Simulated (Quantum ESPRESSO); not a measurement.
# PbF2 (Fluorocronite): zone-centre phonons

Which modes does PbF2 (Fluorocronite) have at the zone centre?

Calculated with Quantum ESPRESSO 7.5; DFT LDA, scalar-relativistic, plane waves, GBRV ultrasoft pseudopotentials.

The database entry behind the starting cell differs from later determinations by our own check (0.1 to 0.3 % short, probably kX units), so it need not match the best structure at ambient conditions.

## (1) The starting structure

The structure is cubic, space group Fm-3m (No. 225). Conventional cell: a = 5.927 Å, b = 5.927 Å, c = 5.927 Å, α = 90.00°, β = 90.00°, γ = 90.00°. Nearest to Pb lie 8 F at 2.57 Å. F has 4 Pb at 2.57 Å nearest. Farther neighbours and most contacts between anions are not listed.

## (2) A probe with smearing

Before anything dear is run, a loose run with smearing shows whether this is a metal and how far the cell is from rest.

Contents of probe.in:

```
&control
   calculation = 'scf'
   prefix = 'x'
   outdir = './tmp'
   pseudo_dir = './pseudo'
   tprnfor = .true.
   tstress = .true.
   verbosity = 'high'
/
&system
   ibrav = 2
   celldm(1) = 11.20101145
   nat = 3
   ntyp = 2
   ecutwfc = 55.0
   ecutrho = 440.0
   occupations = 'smearing'
   smearing = 'gaussian'
   degauss = 0.01
/
&electrons
   conv_thr = 1.0d-07
   mixing_beta = 0.7
   electron_maxstep = 100
/
ATOMIC_SPECIES
 Pb    207.2000  Pb.upf
 F      18.9984  F.upf
ATOMIC_POSITIONS crystal
 Pb     0.000000000   0.000000000   0.000000000
 F      0.750000000   0.750000000   0.750000000
 F      0.250000000   0.250000000   0.250000000
K_POINTS automatic
 6 6 6 0 0 0
```

Run with:

```sh
> OMP_NUM_THREADS=1 mpirun -n 4 pw.x -nk 4 -in probe.in > probe.out
```

Log:

```text
[banners, grids, parts of the stress and lines that vanish by symmetry left out]
Program PWSCF v.7.5
     bravais-lattice index     =            2
     lattice parameter (alat)  =      11.2010  a.u.
[...]
kinetic-energy cutoff     =      55.0000  Ry
     charge density cutoff     =     440.0000  Ry
     scf convergence threshold =      1.0E-07
[...]
Exchange-correlation=  SLA  PZ   NOGX NOGC
                           (   1   1   0   0   0   0   0)
[...]
48 Sym. Ops., with inversion, found
[...]
(     0          1          0      )
                  (     0          0          1      )
[...]
(  0.0000000  1.0000000  0.0000000 )
                  (  0.0000000  0.0000000  1.0000000 )
[...]
(     1          0         -1      )
                  (     0          0         -1      )
[...]
(     0          1         -1      )
                  (     0          1          0      )
[...]
( -1.0000000  0.0000000  0.0000000 )
                  (  0.0000000  1.0000000  0.0000000 )
[...]
number of k points=    16  Gaussian smearing, width (Ry)=  0.0100
[...]
End of self-consistent calculation
[...]
the Fermi energy is     7.8173 ev
!    total energy              =    -261.33631905 Ry
[...]
convergence has been achieved in   8 iterations
[...]
atom    1 type  1   force =     0.00000000    0.00000000    0.00000000
     atom    2 type  2   force =     0.00000000    0.00000000    0.00000000
     atom    3 type  2   force =     0.00000000    0.00000000    0.00000000
[...]
Total force =     0.000000     Total SCF correction =     0.000000
[...]
total   stress  (Ry/bohr**3)                   (kbar)     P=      -47.04
[...]
XML data file, charge density, pseudopotentials, collected wavefunctions

   JOB DONE.
```

The job ended after 4.7 s (4 MPI ranks of Arm Neoverse V1, shared host; 19 s of CPU time).

Read from the output:

| Property | Result |
| --- | --- |
| volume per atom | 17.35 Å³ |
| pressure | -4.704 GPa |
| gap on the k-mesh | 4.269 eV |

A gap of 4.3 eV opens on this mesh, so the crystal is taken as an insulator; the start stands at -4.7 GPa.

## (3) Relaxation

The relaxation runs at a cutoff a fifth above that of the response, since stress converges more slowly with the basis than frequencies do. Forces and stress are brought to rest with tight thresholds.

Contents of relax.in:

```
&control
   calculation = 'vc-relax'
   prefix = 'x'
   outdir = './tmp'
   pseudo_dir = './pseudo'
   tprnfor = .true.
   tstress = .true.
   forc_conv_thr = 2.0d-05
   etot_conv_thr = 1.0d-07
   nstep = 40
/
&system
   ibrav = 2
   celldm(1) = 11.20101145
   nat = 3
   ntyp = 2
   ecutwfc = 66
   ecutrho = 528.0
   occupations = 'fixed'
   nbnd = 16
/
&electrons
   conv_thr = 1.0d-11
   mixing_beta = 0.7
   electron_maxstep = 100
/
&ions
/
&cell
   press_conv_thr = 0.2
/
ATOMIC_SPECIES
 Pb    207.2000  Pb.upf
 F      18.9984  F.upf
ATOMIC_POSITIONS crystal
 Pb     0.000000000   0.000000000   0.000000000
 F      0.750000000   0.750000000   0.750000000
 F      0.250000000   0.250000000   0.250000000
K_POINTS automatic
 6 6 6 0 0 0
```

Run with:

```sh
> OMP_NUM_THREADS=1 mpirun -n 4 pw.x -nk 4 -in relax.in > relax.out
```

Log:

```text
[banners, grids, parts of the stress and lines that vanish by symmetry left out]
[banner, memory and clock lines left out]
Program PWSCF v.7.5

[...]
kinetic-energy cutoff     =      66.0000  Ry
     charge density cutoff     =     528.0000  Ry
     scf convergence threshold =      1.0E-11
[...]
energy convergence thresh.=      1.0E-07
     force convergence thresh. =      2.0E-05
     press convergence thresh. =      2.0E-01
     Exchange-correlation=  SLA  PZ   NOGX NOGC
                           (   1   1   0   0   0   0   0)
[...]
48 Sym. Ops., with inversion, found
[...]
number of k points=    16
[...]
End of self-consistent calculation
[...]
highest occupied, lowest unoccupied level (ev):     4.6788    8.9474
!    total energy              =    -261.33649654 Ry
[...]
convergence has been achieved in  11 iterations
[...]
atom    1 type  1   force =    -0.00000000   -0.00000000    0.00000000
     atom    2 type  2   force =     0.00000000   -0.00000000    0.00000000
     atom    3 type  2   force =     0.00000000    0.00000000   -0.00000000
     Total force =     0.000000     Total SCF correction =     0.000000
[...]
total   stress  (Ry/bohr**3)                   (kbar)     P=      -47.51
[...]
number of bfgs steps    =   0
[...]
CELL_PARAMETERS (alat= 11.20101145)
[...]
ATOMIC_POSITIONS (crystal)
Pb               0.0000000000       -0.0000000000       -0.0000000000
F                0.7500000000        0.7500000000        0.7500000000
F                0.2500000000        0.2500000000        0.2500000000
[...]
New effective cutoffs (rho, wfc):  536.00   67.04
[...]
End of self-consistent calculation
[...]
highest occupied, lowest unoccupied level (ev):     5.0576    9.3287
!    total energy              =    -261.33873912 Ry
[...]
convergence has been achieved in  10 iterations
[...]
atom    1 type  1   force =     0.00000000    0.00000000    0.00000000
     atom    2 type  2   force =    -0.00000000   -0.00000000   -0.00000000
     atom    3 type  2   force =     0.00000000    0.00000000    0.00000000
     Total force =     0.000000     Total SCF correction =     0.000000
[...]
total   stress  (Ry/bohr**3)                   (kbar)     P=      -30.75
[...]
number of bfgs steps    =   1
[...]
CELL_PARAMETERS (alat= 11.20101145)
[...]
ATOMIC_POSITIONS (crystal)
Pb               0.0000000000        0.0000000000       -0.0000000000
[...]
New effective cutoffs (rho, wfc):  549.33   68.71
[...]
End of self-consistent calculation
[...]
highest occupied, lowest unoccupied level (ev):     5.6602    9.9264
!    total energy              =    -261.34011522 Ry
[...]
convergence has been achieved in  13 iterations
[...]
atom    1 type  1   force =     0.00000000    0.00000000    0.00000000
     atom    2 type  2   force =     0.00000000    0.00000000    0.00000000
     atom    3 type  2   force =     0.00000000    0.00000000   -0.00000000
     Total force =     0.000000     Total SCF correction =     0.000000
[...]
total   stress  (Ry/bohr**3)                   (kbar)     P=       -1.13
[...]
number of bfgs steps    =   2
[...]
CELL_PARAMETERS (alat= 11.20101145)
[...]
ATOMIC_POSITIONS (crystal)
[...]
ATOMIC_POSITIONS (crystal)
[...]
New effective cutoffs (rho, wfc):  549.54   68.74
[...]
End of self-consistent calculation
[...]
highest occupied, lowest unoccupied level (ev):     5.6701    9.9362
!    total energy              =    -261.34011524 Ry
[...]
convergence has been achieved in   8 iterations
[...]
atom    1 type  1   force =     0.00000000    0.00000000    0.00000000
     atom    2 type  2   force =     0.00000000    0.00000000    0.00000000
     atom    3 type  2   force =    -0.00000000   -0.00000000    0.00000000
     Total force =     0.000000     Total SCF correction =     0.000000
[...]
total   stress  (Ry/bohr**3)                   (kbar)     P=       -0.62
[...]
number of bfgs steps    =   3
[...]
CELL_PARAMETERS (alat= 11.20101145)
[...]
ATOMIC_POSITIONS (crystal)
[...]
New effective cutoffs (rho, wfc):  549.80   68.77
[...]
End of self-consistent calculation
[...]
highest occupied, lowest unoccupied level (ev):     5.6818    9.9477
!    total energy              =    -261.34011573 Ry
[...]
convergence has been achieved in   8 iterations
[...]
atom    1 type  1   force =    -0.00000000    0.00000000   -0.00000000
     atom    2 type  2   force =     0.00000000    0.00000000    0.00000000
     atom    3 type  2   force =    -0.00000000   -0.00000000   -0.00000000
     Total force =     0.000000     Total SCF correction =     0.000000
[...]
total   stress  (Ry/bohr**3)                   (kbar)     P=        0.00
[...]
number of bfgs steps    =   4
[...]
small trust_radius: resetting bfgs history
[...]
CELL_PARAMETERS (alat= 11.20101145)
[...]
ATOMIC_POSITIONS (crystal)
[...]
New effective cutoffs (rho, wfc):  549.80   68.77
[...]
End of self-consistent calculation
[...]
highest occupied, lowest unoccupied level (ev):     5.6818    9.9477
!    total energy              =    -261.34011573 Ry
[...]
convergence has been achieved in   1 iterations
[...]
atom    1 type  1   force =     0.00000000    0.00000000   -0.00000000
     atom    2 type  2   force =     0.00000000   -0.00000000    0.00000000
     atom    3 type  2   force =    -0.00000000    0.00000000   -0.00000000
     Total force =     0.000000     Total SCF correction =     0.000000
[...]
total   stress  (Ry/bohr**3)                   (kbar)     P=       -0.00
[...]
bfgs converged in   7 scf cycles and   5 bfgs steps
[...]
End of BFGS Geometry Optimization
     Final enthalpy           =    -261.3401157263 Ry
     File ./tmp/x.bfgs deleted, as requested
[...]
CELL_PARAMETERS (alat= 11.20101145)
[...]
ATOMIC_POSITIONS (crystal)
[...]
F                0.7500000000        0.7500000000        0.7500000000
F                0.2500000000        0.2500000000        0.2500000000
[...]
Final scf calculation at the relaxed structure.
[...]
kinetic-energy cutoff     =      66.0000  Ry
     charge density cutoff     =     528.0000  Ry
     scf convergence threshold =      1.0E-13
[...]
press convergence thresh. =      2.0E-01
     Exchange-correlation=  SLA  PZ   NOGX NOGC
                           (   1   1   0   0   0   0   0)
[...]
48 Sym. Ops., with inversion, found
[...]
number of k points=    16
[...]
End of self-consistent calculation
[...]
highest occupied, lowest unoccupied level (ev):     5.6818    9.9477
!    total energy              =    -261.34003633 Ry
[...]
convergence has been achieved in  19 iterations
[...]
atom    1 type  1   force =     0.00000000    0.00000000   -0.00000000
     atom    2 type  2   force =     0.00000000   -0.00000000   -0.00000000
     atom    3 type  2   force =     0.00000000   -0.00000000    0.00000000
     Total force =     0.000000     Total SCF correction =     0.000000
[...]
total   stress  (Ry/bohr**3)                   (kbar)     P=        0.04
[...]
XML data file, charge density, pseudopotentials, collected wavefunctions
```

The job ended after 52 s (4 MPI ranks; 3.5 min of CPU time).

Relaxation path:

```
step  energy less that of the first step (eV)  largest force (eV/Å)  pressure (GPa)  volume (Å³)
   1                                   0.0000                0.0000           -4.75        52.06
   2                                  -0.0305                0.0000           -3.08        50.81
   3                                  -0.0492                0.0000           -0.11        48.97
   4                                  -0.0492                0.0000            0.01        48.90
   5                                  -0.0492                0.0000           -0.06        48.94
   6                                  -0.0492                0.0000            0.00        48.91
   7                                  -0.0492                0.0000            0.00        48.91
   8                                  -0.0482                0.0000            0.00        48.91
```

```
conventional cell, symmetrised  before  after  change
                         a (Å)   5.927  5.805  -2.1 %
                         b (Å)   5.927  5.805  -2.1 %
                         c (Å)   5.927  5.805  -2.1 %
              volume (Å³/atom)   17.35  16.30  -6.1 %
```

Final coordinates:

```
CELL_PARAMETERS angstrom
-2.90259 0.00000 2.90259
0.00000 2.90259 2.90259
-2.90259 2.90259 0.00000
ATOMIC_POSITIONS crystal
Pb 0.00000 0.00000 0.00000
F 0.75000 0.75000 0.75000
F 0.25000 0.25000 0.25000
```

The last row of the table of steps is pw.x's closing run on a basis chosen anew for the final cell, so its energy can jump.

Read from the output:

```
volume per atom   : 16.30 Å³
pressure          : 0.004 GPa
gap on the k-mesh : 4.266 eV
```

The volume changes by -6.1 % from the cell with which this run began.

## (4) Ground state

The response is built on this ground state, so it is converged far tighter than an energy would need. With a gap, occupations are fixed, which also allows the response to an electric field.

Contents of scf.in:

```
&control
   calculation = 'scf'
   prefix = 'x'
   outdir = './tmp'
   pseudo_dir = './pseudo'
   tprnfor = .true.
   tstress = .true.
/
&system
   ibrav = 2
   celldm(1) = 10.97021743
   nat = 3
   ntyp = 2
   ecutwfc = 55.0
   ecutrho = 440.0
   occupations = 'fixed'
   nbnd = 16
/
&electrons
   conv_thr = 1.0d-12
   mixing_beta = 0.7
   electron_maxstep = 100
/
ATOMIC_SPECIES
 Pb    207.2000  Pb.upf
 F      18.9984  F.upf
ATOMIC_POSITIONS crystal
 Pb     0.000000000   0.000000000   0.000000000
 F      0.750000000   0.750000000   0.750000000
 F      0.250000000   0.250000000   0.250000000
K_POINTS automatic
 8 8 8 0 0 0
```

Run with:

```sh
> OMP_NUM_THREADS=1 mpirun -n 4 pw.x -nk 4 -in scf.in > scf.out
```

Log:

```text
[banners, grids, parts of the stress and lines that vanish by symmetry left out]
[banner, memory and clock lines left out]
Program PWSCF v.7.5

[...]
kinetic-energy cutoff     =      55.0000  Ry
     charge density cutoff     =     440.0000  Ry
     scf convergence threshold =      1.0E-12
[...]
Exchange-correlation=  SLA  PZ   NOGX NOGC
                           (   1   1   0   0   0   0   0)
[...]
48 Sym. Ops., with inversion, found
[...]
number of k points=    29
[...]
End of self-consistent calculation
[...]
highest occupied, lowest unoccupied level (ev):     5.7123    9.9477
!    total energy              =    -261.33986253 Ry
[...]
convergence has been achieved in  13 iterations
[...]
atom    1 type  1   force =     0.00000000    0.00000000    0.00000000
     atom    2 type  2   force =     0.00000000    0.00000000   -0.00000000
     atom    3 type  2   force =    -0.00000000   -0.00000000    0.00000000
     Total force =     0.000000     Total SCF correction =     0.000000
[...]
total   stress  (Ry/bohr**3)                   (kbar)     P=        0.42
[...]
XML data file, charge density, pseudopotentials, collected wavefunctions
```

It took 10 s on 4 MPI ranks.

This step gave:

```yaml
pressure: 0.042 GPa
gap_on_the_k_mesh: 4.235 eV
```

The cell stands at 0.042 GPa, close enough for phonons.

(Continued in part 2 of 4.)

[Host names and launcher messages were left out of these logs when they were recorded.]

[Logs are printed without paths, hosts, clocks, repeated set-up lines and the standing remarks that a program may print on its own settings, such as how far it seeks lower states.]

[Hosts, paths, dates, database ids (printed as entryN), source tags and the programs' standing remarks are cut or masked in the printed files.]
